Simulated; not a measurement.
# Gap shift in a normal field for a bilayer of Ga₂O₂ under honeycomb AsN

## What is wanted

A gate changes the gap of a bilayer most directly when the two band edges lie in different sheets. In the hypothetical stack considered here, with AA' stacking, the conduction edge lies in the upper sheet, honeycomb AsN, and the valence edge mainly in the lower one, Ga₂O₂. The design figure is the change of the gap per unit field along the normal. The estimate below takes it from the spacing of the sheets and the polarizability of each sheet alone.

The cells were built from structure types and relaxed; not every layer is known as a free sheet. All material data are computed.

| quantity | symbol | value | unit | origin |
| --- | --- | --- | --- | --- |
| gap of the bilayer without field | $E_g(0)$ | 1.498 | eV | computed [1] |
| distance between the mid-planes of the sheets | $d$ | 5.104 | Å | computed [1] |
| dipole of a cell per unit field along the normal, free Ga₂O₂ monolayer, atoms held, small fields | $\alpha_a$ | 0.2235 | e Å²/V | computed [2] |
| area of its cell | $A_a$ | 8.231 | Å² | computed [2] |
| dipole of a cell per unit field along the normal, free honeycomb AsN monolayer, atoms held, small fields | $\alpha_b$ | 0.1255 | e Å²/V | computed [3] |
| area of its cell | $A_b$ | 7.444 | Å² | computed [3] |
| field in the vacuum (D/ε₀), positive upwards | $F_0$ | −0.25 | V/Å | chosen condition |
| share of the upper sheet in the states just inside the valence edge, from the broadened local density of states | $w_v$ | 0.24 | – | computed [1] |
| the same at the conduction edge | $w_c$ | 0.99 | – | computed [1] |
| gap of the free Ga₂O₂ sheet | $E_{g,a}$ | 1.704 | eV | computed [4] |
| gap of the free honeycomb AsN sheet | $E_{g,b}$ | 2.024 | eV | computed [4] |
| area of the bilayer's cell | $A_s$ | 7.950 | Å² | computed [1] |

[1] Computed: unnamed code, plane-wave DFT, PBE-D4, built-in PAW.

[2] Computed: unnamed code, plane-wave DFT, PBE-D3(BJ), built-in PAW; response to a field along the normal, atoms held.

[3] Computed: unnamed code, plane-wave DFT, r2SCAN-D4, built-in PAW; response to a field along the normal, atoms held.

[4] Computed: unnamed code, plane-wave DFT, PBE-D3(BJ), built-in PAW.

Constants: $\varepsilon_0$ = 8.8542×10⁻¹² F/m; $e$ = 1.6022×10⁻¹⁹ C.

The field $F_0$ is the vacuum field $D/\varepsilon_0$, positive upwards. Inside a gate dielectric the field is smaller by that dielectric's relative permittivity.

## The model

Average all fields over the plane. With $\rho(z)$ the charge density induced by the field, Gauss's law reads

$$\varepsilon_0\frac{dF}{dz}=\rho(z),\qquad F(z)=F_0-\frac{P(z)}{\varepsilon_0},\qquad P(z)=-\int_{-\infty}^{z}\rho(z')\,dz'.$$

The first approximation is that each sheet stays neutral and responds as it does when free. $P$ then vanishes outside the sheets, and each sheet feels the same $F_0$. Integration by parts across one sheet gives its dipole per area,

$$\int P\,dz=\int z\rho\,dz=\frac{\alpha F_0}{A}.$$

Each layer therefore takes back a voltage $F_0\ell$, with

$$\ell=\frac{\alpha}{\varepsilon_0A}.$$

The path from mid-plane to mid-plane crosses the upper half of Ga₂O₂ and the lower half of AsN. The second approximation assigns half of $\ell$ to each half-sheet, which is exact only if the two faces respond alike. An electron has potential energy $U=-e\phi$, so $dU/dz=eF$, and

$$\Delta U=e\int_{z_a}^{z_b}F\,dz=eF_0\,d_{eff},\qquad d_{eff}=d-\frac{\ell_a+\ell_b}{2}.$$

The third approximation puts each edge state wholly in its own sheet, centred on the mid-plane. An upward field then raises the conduction edge against the valence edge and widens the gap:

$$E_g(F_0)=E_g(0)+e\,d_{eff}F_0.$$

For sheets that do not polarize, $d_{eff}$ returns to $d$, as it should.

If a state has a share $w$ in the upper sheet, first-order perturbation theory moves it by $w\,e\,d_{eff}F_0$ relative to the lower sheet, with overlap terms dropped. The slope becomes

$$\left(\frac{dE_g}{dF_0}\right)'=e\,d_{eff}(w_c-w_v).$$

## The working

The vacuum permittivity in suitable units, with $1\ \text{m}=10^{10}$ Å:

$$\tilde\varepsilon_0=\frac{8.8542\times10^{-12}}{1.6022\times10^{-19}}\times10^{-10}=0.005526\ \frac{e}{\text{V Å}}$$

The screening lengths:

$$\ell_a=\frac{0.2235}{0.005526\times8.231}=4.914\ \text{Å},\qquad \ell_b=\frac{0.1255}{0.005526\times7.444}=3.051\ \text{Å}$$

The screened spacing and the effective permittivity for this shift:

$$d_{eff}=5.104-\frac{4.914+3.051}{2}=1.12\ \text{Å},\qquad \varepsilon_{eff}=\frac{5.104}{1.12}=4.56$$

One electron charge times 1 Å is 1 eV per V/Å, so the slope is

$$\frac{dE_g}{dF_0}=1.12\ \text{eV per V/Å}.$$

At the chosen downward field,

$$E_g=1.498+1.12\times(-0.2500)=1.22\ \text{eV}.$$

The straight line would reach zero gap at

$$F_c=-\frac{1.498}{1.12}=-1.34\ \text{V/Å}.$$

With the computed shares of the edge states,

$$\left(\frac{dE_g}{dF_0}\right)'=1.12\times(0.99-0.24)=0.840\ \text{eV per V/Å}.$$

| step | symbol | value | unit |
| --- | --- | --- | --- |
| vacuum permittivity in e/(V Å) | $\tilde\varepsilon_0$ | 0.005526 | e/(V Å) |
| screening length of Ga₂O₂ | $\ell_a$ | 4.914 | Å |
| screening length of honeycomb AsN | $\ell_b$ | 3.051 | Å |
| screened spacing | $d_{eff}$ | 1.12 | Å |
| effective permittivity | $\varepsilon_{eff}$ | 4.56 | – |
| change of the gap per unit field | $dE_g/dF_0$ | 1.12 | eV per V/Å |
| gap at the chosen field | $E_g(F_0)$ | 1.22 | eV |
| field at which the straight line would close the gap | $F_c$ | −1.34 | V/Å |
| slope with the edge states spread over both sheets | $(dE_g/dF_0)'$ | 0.840 | eV per V/Å |

## Test against the full calculation

The reference is a density-functional calculation of the whole bilayer in the field, with the atoms held.

Computed gap of the bilayer against the field (computed: unnamed code, plane-wave DFT, PBE-D4, built-in PAW; response to a field along the normal, atoms held):

| F₀ (V/Å) | gap (eV) |
| --- | --- |
| −0.2500 | 1.191 |
| −0.03000 | 1.475 |
| 0 | 1.498 |
| 0.03000 | 1.516 |
| 0.1500 | 1.579 |
| 0.2500 | 1.617 |

The gap does not follow a straight line. From 0 to 0.03 V/Å it rises by 0.018 eV, a slope of 0.60 eV per V/Å. From −0.03 V/Å to 0 it rises by 0.023 eV, a slope of 0.77. Rounding of the gaps can move either quotient by about 0.03, so the difference is real. The quotient across both intervals, 0.68, is the fairer slope at zero field; the comparison below uses the upward one.

| quantity | model | reference value | unit | model less reference |
| --- | --- | --- | --- | --- |
| slope of the gap; reference: difference quotient of the tabulated gaps at 0 and 0.03 V/Å | 1.12 | 0.600 (a) | eV per V/Å | +0.520 (+87 %) |
| gap at the chosen field | 1.22 | 1.19 (a) | eV | +0.030 |
| slope weighted by the shares | 0.840 | 0.600 (a) | eV per V/Å | +0.240 (+40 %) |

(a) Full calculation: unnamed code, plane-wave DFT, PBE-D4, built-in PAW; response to a field along the normal, atoms held.

The simple slope is too large near zero field, even against 0.68. Weighting by the shares removes more than half of that excess, which points to the spread of the valence edge over both sheets as a main cause.

The small miss at −0.25 V/Å is a weaker success than it looks. The zero-field gap was an input, so only the shift is tested: −0.28 eV estimated against about −0.31 eV computed. This agreement also averages a slope below the model's near zero with a steeper one farther out. Between −0.25 and −0.03 V/Å the computed gap changes by about 0.28 eV, or about 1.3 eV per V/Å.

That steeper slope exceeds what $d_{eff}=1.12$ Å allows even for fully separated edge states. Weaker screening overall is not the reason: in the full calculation the screening length of the whole bilayer is about 0.2 Å longer than the sum of the two free ones. An uneven split of the screening between the inner and outer faces, or edge states centred off the mid-planes, could account for it. A shift of less than 0.2 Å in the effective path would be enough, because $d_{eff}$ is a small difference of larger lengths.

The different cell areas are a less likely source. At fixed $\alpha$ per cell, moving to the bilayer's area would lengthen $\ell_a$ by 3–4 % and shorten $\ell_b$ by 6–7 %, and the two changes nearly cancel in the sum. Strain may still alter $\alpha$ itself, and the two polarizabilities come from different functionals.

## The number to use

For small fields, use about 0.7 eV per V/Å, or 7 meV for each 0.01 V/Å (1 MV/cm) of vacuum field. At −0.25 V/Å the model's 1.12 eV per V/Å gives the total shift to about a tenth, but at −0.03 V/Å it overshoots the shift by nearly half. It should not be used for upward fields: at +0.25 V/Å it predicts a rise of 0.28 eV, where the full calculation gives about 0.12 eV.

There is also a limit on the upward side. The free Ga₂O₂ gap is only 0.206 eV above that of the bilayer. If it carried over unchanged, the conduction edge would pass to Ga₂O₂ near +0.2 V/Å, and the simple model's gap would stop growing. The closing field $F_c$ is an extrapolation far beyond the tested range, where another valley or a vacuum state may take over first.

Three calculations would improve the estimate:

- the share of each layer in the actual edge states at each field;
- both polarizabilities with one functional, in the bilayer's cell;
- the response with the atoms free to move, since ionic screening should lower the slope in a static field.

A dual-gate optical measurement could test the slope. The gap is indirect, from a point between K and Γ to M, so the signal may be weak, and any field dependence of the exciton binding would have to be separated.

## What the miss says about this bilayer

The conduction edge belongs almost wholly to AsN, but the valence edge is a mixture. An upward field lifts the AsN valence states towards those of Ga₂O₂, which should increase the mixing and flatten the gap curve. A downward field separates them and steepens it. This argument accounts for the direction of the curvature; a change of valence valley could add to it. The field thus changes the composition of the valence edge as well as its energy, and a single fixed dipole cannot describe both field directions.

Measured cost of this study's runs, whether or not they are used above, on shared hosts:

| run | level | formula | atoms | k-mesh | cutoff | hardware | runs | wall time |
| --- | --- | --- | --- | --- | --- | --- | --- | --- |
| SCF, bands and DOS | PBE-D4 | Ga2AsNO2 | 6 | 18×18×1 | 420 eV | 2 threads of Arm Neoverse V1 | 2 | 55 to 60 s each |
| SCF and bands | PBE-D4 | Ga2AsNO2 | 6 | 18×18×1 | 420 eV | 2 threads of Arm Neoverse V1 | 4 | 29 to 30 s each |
| SCF, bands and DOS | PBE-D3(BJ) | GaO | 4 | 18×18×1 | 420 eV | 4 threads of Intel Xeon Platinum 8488C (Sapphire Rapids) | 1 | 11 s |
| relaxation of atoms | PBE-D3(BJ) | GaO | 4 | 12×12×1 | 420 eV | 4 threads of Intel Xeon Platinum 8488C (Sapphire Rapids) | 2 | 5.1 to 5.2 s each |
| SCF, bands and DOS | PBE-D3(BJ) | AsN | 2 | 18×18×1 | 420 eV | 2 threads of AMD EPYC 9R45 (Zen 5) | 1 | 2.4 s |
| SCF, bands and DOS | PBE-D3(BJ) | GaO | 4 | 18×18×1 | 420 eV | 2 threads of Arm Neoverse V1 | 1 | 16 s |
| SCF and bands | PBE-D3(BJ) | GaO | 4 | 18×18×1 | 420 eV | 2 threads of Arm Neoverse V1 | 2 | 18 to 20 s each |
| SCF, bands and DOS | r2SCAN-D4 | AsN | 2 | 18×18×1 | 500 eV | 2 threads of Arm Neoverse V2 | 2 | 20 to 22 s each |
| SCF and bands | r2SCAN-D4 | AsN | 2 | 18×18×1 | 500 eV | 2 threads of Arm Neoverse V2 | 4 | 11 s each |
